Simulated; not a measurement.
Records of electronic-structure calculations.

### YP (model cell, started as zinc blende): the cell at rest

The structure is cubic, space group F-43m (No. 216). Conventional cell: a = 6.223 Å, b = 6.223 Å, c = 6.223 Å, α = 90.00°, β = 90.00°, γ = 90.00°. Y has 4 P at 2.69 Å nearest. Nearest to P lie 4 Y at 2.69 Å. Farther neighbours are not listed.

```
Y P
1.0
     0.00000    3.11139    3.11139
     3.11139    0.00000    3.11139
     3.11139    3.11139    0.00000
Y P
1 1
Direct
  0.00000 0.00000 0.00000
  0.25000 0.25000 0.25000
```

| Item | Value |
| --- | --- |
| method | DFT PBEsol, scalar-relativistic, plane waves, norm-conserving pseudopotentials |
| program | unnamed code |
| settings of one run | cutoff 979.61 eV, 8×8×8 k-mesh, fixed occupations |
| cost | 3 runs, 16 s in all on 4 threads of Arm Neoverse V1, shared host (the runs of this entry) |
| notes | The structure was built from a prototype and need not be the compound’s stable phase. The starting cell was built on a prototype and not taken from a measurement, so the phase need not exist. |
| space group after relaxation (within 0.01 Å) | F-43m |
| lattice constant a | 6.223 Å |
| lattice constant b | 6.223 Å |
| lattice constant c | 6.223 Å |
| volume per atom | 30.1 Å³ |
| gap on the k-mesh | 1.52 eV |

The forces vanish by symmetry and the pressure is 0.000 GPa, within the tolerances set. The cell now holds 30.12 Å³/atom. The relaxation keeps the symmetry of its start, so it says nothing on stability against lower symmetry.

[Logs are printed without paths, hosts, clocks, repeated set-up lines and the standing remarks that a program may print on its own settings, such as how far it seeks lower states.]

[Hosts, paths, dates, database ids (printed as entryN), source tags and the programs' standing remarks are cut or masked in the printed files.]
